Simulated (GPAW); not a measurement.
# Work function of 1T-CdBr2 monolayer at several levels, part 2 of 2

Aim: the work function of both faces of 1T-CdBr2 monolayer, and its spread over functionals and bases. Where a layer proves gapped, the work function hangs on where the smearing puts the Fermi level, and the band edges take its place.

GPAW 26.7.0; GPAW, PAW setups; layer in a repeated cell with vacuum, relaxation of atoms and in-plane cell (the session's first sound run).

So far, upper work function (eV): step 3 (plane waves, PBE) 5.36; step 4 (revPBE) 5.26; step 5 (LDA) 5.63; step 6 (GPAW, PAW setups) 5.56; step 7 (RPBE) 5.26.

### Step 8. OptPBE vdW: xc = "optPBE-vdW"

Level of this step: GPAW, PAW setups; slab in vacuum (GPAW).

The same geometry under optPBE-vdW, to see how far the functional moves the levels against the vacuum (the van der Waals functionals take revPBE setups).

Input file run.py:

```python
import json
import numpy as np
from ase import Atoms
from gpaw import GPAW, PW

slab = Atoms(
    ['Br', 'Cd', 'Br'],
    positions=[
        [2.02820, 1.17098, 8.00000],
        [-0.00000, -0.00000, 9.56899],
        [0.00000, 2.34196, 11.13798]],
    cell=[[4.05639, -0.0, 0.0], [-2.0282, 3.51293, 0.0], [0.0, 0.0, 19.138]],
    pbc=[True, True, False])

slab.calc = GPAW(mode=PW(400), xc='optPBE-vdW', kpts={'size': (9, 9, 1), 'gamma': True},
                 occupations={'name': 'fermi-dirac', 'width': 0.05}, nbands='160%',
                 convergence={'density': 1e-05}, maxiter=200,
                 poissonsolver={'dipolelayer': 'xy'},
                 symmetry={'tolerance': 1e-3}, txt='slab.txt')
result = {}
energy = slab.get_potential_energy()
fermi = slab.calc.get_fermi_level()
v = slab.calc.get_electrostatic_potential().mean((0, 1)) - fermi
n = slab.calc.get_pseudo_density().mean((0, 1))
L = slab.cell[2, 2]
z = np.arange(len(v)) * L / len(v)
low, high = slab.positions[:, 2].min(), slab.positions[:, 2].max()
below, above = np.interp([low - 5.8, high + 5.8], z, v)
slopes = [np.interp(x, z, np.gradient(v, z)) for x in (low - 5.8, high + 5.8)]
eps = np.array([[slab.calc.get_eigenvalues(k, s) for k in range(len(slab.calc.get_ibz_k_points()))]
                for s in range(slab.calc.get_number_of_spins())]) - fermi
top, bottom = eps[eps < 0].max(), eps[eps > 0].min()
dipole = slab.get_dipole_moment()[2]
print(f'energy {energy:.4f} eV, Fermi level {fermi:.4f} eV, dipole {dipole:.5f} e A')
print(f'potential 5.8 A off the faces, from the Fermi level: lower {below:.4f} eV, upper {above:.4f} eV')
print(f'slope of the potential there: lower {slopes[0]:.5f}, upper {slopes[1]:.5f} eV/A')
print(f'nearest levels on the mesh: {top:.4f} and {bottom:.4f} eV')
print('magnetic moment', round(slab.get_magnetic_moment(), 3))
result.update(energy=energy, fermi=fermi, dipole=dipole, below=below, above=above, slopes=slopes, edges=[top, bottom],
              z=z.tolist(), v=v.tolist(), n=n.tolist(), positions=slab.positions.tolist(),
              forces=slab.get_forces(apply_constraint=False).tolist(), moments=slab.get_magnetic_moments().tolist())
json.dump(result, open('result.json', 'w'))
```

Started as:

```bash
$ OMP_NUM_THREADS=1 OPENBLAS_NUM_THREADS=1 python run.py
```

Log:

```text
energy -45.5652 eV, Fermi level -2.6330 eV, dipole -0.00029 e A
potential 5.8 A off the faces, from the Fermi level: lower 5.4761 eV, upper 5.4789 eV
slope of the potential there: lower 0.00002, upper -0.00002 eV/A
nearest levels on the mesh: -2.0264 and 1.1930 eV
magnetic moment 0.0
```

Wall time 27 s (1 thread of Arm Neoverse V1, shared host); peak memory 0.39 GiB.

Numbers from this step:

- levels nearest the Fermi level on the mesh: -2.026, 1.193 eV from the Fermi level
- upper work function: 5.479 eV
- lower work function: 5.476 eV
- upper ionisation energy: 7.505 eV

Electrostatic potential energy of an electron (without an applied field's), less the Fermi level, planar mean against z:

z (Å), electrostatic potential energy of an electron (without an applied field's), less the Fermi level, planar mean (eV) and a bar from the least value:
```
      0.0        5.5 ##############################
      0.5        5.5 ##############################
      1.0        5.5 ##############################
      1.5        5.5 ##############################
      2.0        5.5 ##############################
      2.5        5.5 ##############################
      3.0        5.5 ##############################
      3.5        5.5 ##############################
      4.0        5.5 ##############################
      4.5        5.5 ##############################
      5.0        5.5 ##############################
      5.5        5.5 ##############################
      6.0        5.4 ##############################
      6.5        5.1 #############################
      7.0        3.7 ###########################
      7.5       -2.1 ################
      8.0      -10.2 
      8.5       -4.3 ###########
      9.0       -3.9 ############
      9.5      -10.3 
     10.0       -5.7 #########
     10.5       -3.0 ##############
     11.0       -9.6 #
     11.5       -4.9 ##########
     12.0        2.8 #########################
     12.5        4.9 #############################
     13.0        5.4 ##############################
     13.5        5.5 ##############################
     14.0        5.5 ##############################
     14.5        5.5 ##############################
     15.0        5.5 ##############################
     15.5        5.5 ##############################
     16.0        5.5 ##############################
     16.5        5.5 ##############################
     17.0        5.5 ##############################
     17.5        5.5 ##############################
     18.0        5.5 ##############################
     18.5        5.5 ##############################
     19.0        5.5 ##############################
```

The highest filled level lies 2.03 eV under the Fermi level, so the ionisation energy from the upper face is 5.479 + 2.03 = 7.505 eV, against 7.290 eV in the base run.

### Step 9. Real-space grid: mode = "fd"

A real-space grid is a second complete basis, so it checks the plane-wave result.

run.py, as its differences from that of step 8:

```diff
@@ -3,3 +3,3 @@
 from ase import Atoms
-from gpaw import GPAW, PW
+from gpaw import GPAW
 
@@ -14,3 +14,3 @@
 
-slab.calc = GPAW(mode=PW(400), xc='optPBE-vdW', kpts={'size': (9, 9, 1), 'gamma': True},
+slab.calc = GPAW(mode='fd', h=0.18, xc='PBE', kpts={'size': (9, 9, 1), 'gamma': True},
                  occupations={'name': 'fermi-dirac', 'width': 0.05}, nbands='160%',
```

Log:

```text
energy -6.8625 eV, Fermi level -5.2100 eV, dipole -0.00021 e A
potential 5.8 A off the faces, from the Fermi level: lower 5.2086 eV, upper 5.2114 eV
slope of the potential there: lower -0.00000, upper 0.00000 eV/A
nearest levels on the mesh: -2.0789 and 1.1568 eV
magnetic moment 0.0
```

Wall time 71 s (1 thread); peak memory 0.48 GiB.

This step gave:

| Item | Value |
| --- | --- |
| dipole along the normal | -2.12e-4 e·Å |
| levels nearest the Fermi level on the mesh | -2.079, 1.157 eV from the Fermi level |
| upper work function | 5.211 eV |
| lower work function | 5.209 eV |
| upper ionisation energy | 7.290 eV |

Electrostatic potential energy of an electron (without an applied field's), less the Fermi level, planar mean against z:

z (Å), electrostatic potential energy of an electron (without an applied field's), less the Fermi level, planar mean (eV) and a bar from the least value:
```
      0.0        5.2 ##############################
      0.5        5.2 ##############################
      1.0        5.2 ##############################
      1.5        5.2 ##############################
      2.0        5.2 ##############################
      2.5        5.2 ##############################
      3.0        5.2 ##############################
      3.5        5.2 ##############################
      4.0        5.2 ##############################
      4.5        5.2 ##############################
      5.0        5.2 ##############################
      5.5        5.2 ##############################
      6.0        5.1 ##############################
      6.5        4.9 #############################
      7.0        3.5 ###########################
      7.5       -2.2 ################
      8.0      -10.3 
      8.5       -4.4 ############
      9.0       -3.9 ############
      9.5      -10.4 
     10.0       -5.7 #########
     10.5       -3.0 ##############
     11.0       -9.8 #
     11.5       -5.0 ##########
     12.0        2.6 #########################
     12.5        4.7 #############################
     13.0        5.1 ##############################
     13.5        5.2 ##############################
     14.0        5.2 ##############################
     14.5        5.2 ##############################
     15.0        5.2 ##############################
     15.5        5.2 ##############################
     16.0        5.2 ##############################
     16.5        5.2 ##############################
     17.0        5.2 ##############################
     17.5        5.2 ##############################
     18.0        5.2 ##############################
     18.5        5.2 ##############################
     19.0        5.2 ##############################
```

The highest filled level lies 2.08 eV under the Fermi level, so the ionisation energy from the upper face is 5.211 + 2.08 = 7.290 eV, against 7.290 eV in the base run.

### Step 10. Atomic orbitals: mode = "lcao"

Atom-centred orbitals end a few angstrom from the surface, which tests how much the density's tail matters.

run.py, as its differences from that of step 9:

```diff
@@ -14,4 +14,4 @@
 
-slab.calc = GPAW(mode='fd', h=0.18, xc='PBE', kpts={'size': (9, 9, 1), 'gamma': True},
-                 occupations={'name': 'fermi-dirac', 'width': 0.05}, nbands='160%',
+slab.calc = GPAW(mode='lcao', basis='dzp', h=0.18, xc='PBE', kpts={'size': (9, 9, 1), 'gamma': True},
+                 occupations={'name': 'fermi-dirac', 'width': 0.05}, nbands='120%',
                  convergence={'density': 1e-05}, maxiter=200,
```

Log:

```text
energy -5.9060 eV, Fermi level -4.8198 eV, dipole -0.00021 e A
potential 5.8 A off the faces, from the Fermi level: lower 4.8184 eV, upper 4.8212 eV
slope of the potential there: lower 0.00000, upper 0.00000 eV/A
nearest levels on the mesh: -2.4416 and 0.9812 eV
magnetic moment 0.0
```

It took 22 s on 1 thread; peak memory 0.28 GiB.

Numbers from this step:

```yaml
levels_nearest_the_fermi_level_on_the_mesh: -2.442, 0.9812 eV from the Fermi level
upper_work_function: 4.821 eV
lower_work_function: 4.818 eV
upper_ionisation_energy: 7.263 eV
```

The electrostatic potential energy of an electron (without an applied field's), less the Fermi level, planar mean by z:

```
z (Å)  electrostatic potential energy of an electron (without an applied field's), less the Fermi level, planar mean (eV)
  0.0                                                                                                                4.82
  0.5                                                                                                                4.82
  1.0                                                                                                                4.82
  1.5                                                                                                                4.82
  2.0                                                                                                                4.82
  2.5                                                                                                                4.82
  3.0                                                                                                                4.82
  3.5                                                                                                                4.82
  4.0                                                                                                                4.82
  4.5                                                                                                                4.82
  5.0                                                                                                                4.82
  5.5                                                                                                                4.82
  6.0                                                                                                                4.79
  6.5                                                                                                                4.55
  7.0                                                                                                                3.24
  7.5                                                                                                               -2.56
  8.0                                                                                                               -10.7
  8.5                                                                                                               -4.85
  9.0                                                                                                               -4.42
  9.5                                                                                                               -10.9
 10.0                                                                                                               -6.24
 10.5                                                                                                               -3.51
 11.0                                                                                                               -10.2
 11.5                                                                                                               -5.39
 12.0                                                                                                                2.30
 12.5                                                                                                                4.38
 13.0                                                                                                                4.76
 13.5                                                                                                                4.82
 14.0                                                                                                                4.82
 14.5                                                                                                                4.82
 15.0                                                                                                                4.82
 15.5                                                                                                                4.82
 16.0                                                                                                                4.82
 16.5                                                                                                                4.82
 17.0                                                                                                                4.82
 17.5                                                                                                                4.82
 18.0                                                                                                                4.82
 18.5                                                                                                                4.82
 19.0                                                                                                                4.82
```

The highest filled level lies 2.44 eV under the Fermi level, so the ionisation energy from the upper face is 4.821 + 2.44 = 7.263 eV, against 7.290 eV in the base run.

### Step 11. Cost and result by level

Times are for 1 thread of Arm Neoverse V1, shared host. The runs compared:

| no. | run | upper ionisation energy (eV) | time | memory (GiB) |
| --- | --- | --- | --- | --- |
| 1 | pw | 7.290 | 18 s | 0.2 |
| 2 | revPBE | 7.219 | 18 s | 0.2 |
| 3 | LDA | 7.481 | 17 s | 0.19 |
| 4 | vdW DF2 | 7.615 | 28 s | 0.39 |
| 5 | RPBE | 7.230 | 19 s | 0.2 |
| 6 | optPBE vdW | 7.505 | 27 s | 0.39 |
| 7 | fd | 7.290 | 71 s | 0.48 |
| 8 | lcao | 7.263 | 22 s | 0.28 |

### Step 12. Side by side

Results and costs are gathered.

This step: comparison of work functions, dipole and cost (GPAW 26.7.0).

Ladder, by row:

```csv
step,code,"work function, upper (eV)","work function, lower (eV)",dipole (e Å),wall time (s),peak memory (GiB),threads
pw,GPAW,5.356,5.353,-2.86e-4,18.23,0.2,1
revPBE,GPAW,5.259,5.256,-2.86e-4,18.35,0.2,1
LDA,GPAW,5.626,5.624,-2.87e-4,17.32,0.19,1
vdW-DF2,GPAW,5.564,5.561,-2.86e-4,28.17,0.39,1
RPBE,GPAW,5.264,5.262,-2.86e-4,19.25,0.2,1
optPBE-vdW,GPAW,5.479,5.476,-2.86e-4,27.16,0.39,1
fd,GPAW,5.211,5.209,-2.12e-4,70.73,0.48,1
lcao,GPAW,4.821,4.818,-2.12e-4,22.28,0.28,1
```

### Step 13. A changed run

One more run, with changed settings.

This step: GPAW, PAW setups; slab in vacuum (GPAW 26.7.0).

run.py, as its differences from that of step 10:

```diff
@@ -3,3 +3,3 @@
 from ase import Atoms
-from gpaw import GPAW
+from gpaw import GPAW, PW
 
@@ -14,5 +14,5 @@
 
-slab.calc = GPAW(mode='lcao', basis='dzp', h=0.18, xc='PBE', kpts={'size': (9, 9, 1), 'gamma': True},
-                 occupations={'name': 'fermi-dirac', 'width': 0.05}, nbands='120%',
-                 convergence={'density': 1e-05}, maxiter=200,
+slab.calc = GPAW(mode=PW(400), xc='PBE', kpts={'size': (1, 1, 1), 'gamma': True},
+                 occupations={'name': 'fermi-dirac', 'width': 0.05}, nbands='160%',
+                 convergence={'density': 1e-05}, maxiter=75,
                  poissonsolver={'dipolelayer': 'xy'},
```

Log:

```text
energy -0.6240 eV, Fermi level -2.5582 eV, dipole -0.00029 e A
potential 5.8 A off the faces, from the Fermi level: lower 5.4313 eV, upper 5.4342 eV
slope of the potential there: lower 0.00001, upper -0.00001 eV/A
nearest levels on the mesh: -1.3924 and 1.3195 eV
magnetic moment 0.0
```

Run time: 3.5 s. Hardware: 1 thread; peak memory 0.17 GiB.

The run finished. A setting was moved off its sound value on purpose, so it serves as a test and not as the result.

The fault put into the input: one k-point (kpts = [1, 1]).

The two runs compared:

```csv
quantity,this run,sound run,difference
upper work function (eV),5.4342,5.3561,0.0781
lower work function (eV),5.4313,5.3532,0.0781
upper ionisation energy (eV),6.8266,7.2896,-0.463
```

The two runs differ clearly in the upper ionisation energy: 6.83 eV against 7.29 eV.

### Step 14. Results

| Item | Value |
| --- | --- |
| work function, both faces (Fermi level placed in the gap by the smearing) | 5.36 eV |
| ionisation energy from the upper face (highest filled level on the mesh) | 7.29 eV |
| electron affinity from the upper face (lowest empty Kohn-Sham level on the mesh) | 4.06 eV |
| dipole along the normal | -2.9e-4 e Å |

With plane waves and PBE the ionisation energy from the upper face is 7.29 eV and the Kohn-Sham electron affinity 4.06 eV. The levels nearest the Fermi level on the mesh lie 3.23 eV apart, so the slab is gapped there: the smearing puts the Fermi level inside the gap, and from either face the ionisation energy is the work function plus 1.9 eV. Both are Kohn-Sham levels on the mesh, and semilocal gaps are too small, so the affinity tends to come out too large and the ionisation energy too small. Work functions of a gapped slab move with the place of the Fermi level in the gap; over the runs without a planted fault the highest filled level on the mesh lies 7.22 (revPBE) to 7.61 eV (vdW-DF2) under the upper vacuum level. The small printed dipole stands for a step of 3.6 meV from the lower to the upper face, and the probes find 2.8 meV; values this small are near the numerical noise of both. The layer's cell and atoms come from the relaxation; spin-orbit coupling and temperature are left out.

[Logs are printed without paths, hosts, clocks, repeated set-up lines and the standing remarks that a program may print on its own settings, such as how far it seeks lower states.]

[Hosts, paths, dates, database ids (printed as entryN), source tags and the programs' standing remarks are cut or masked in the printed files.]
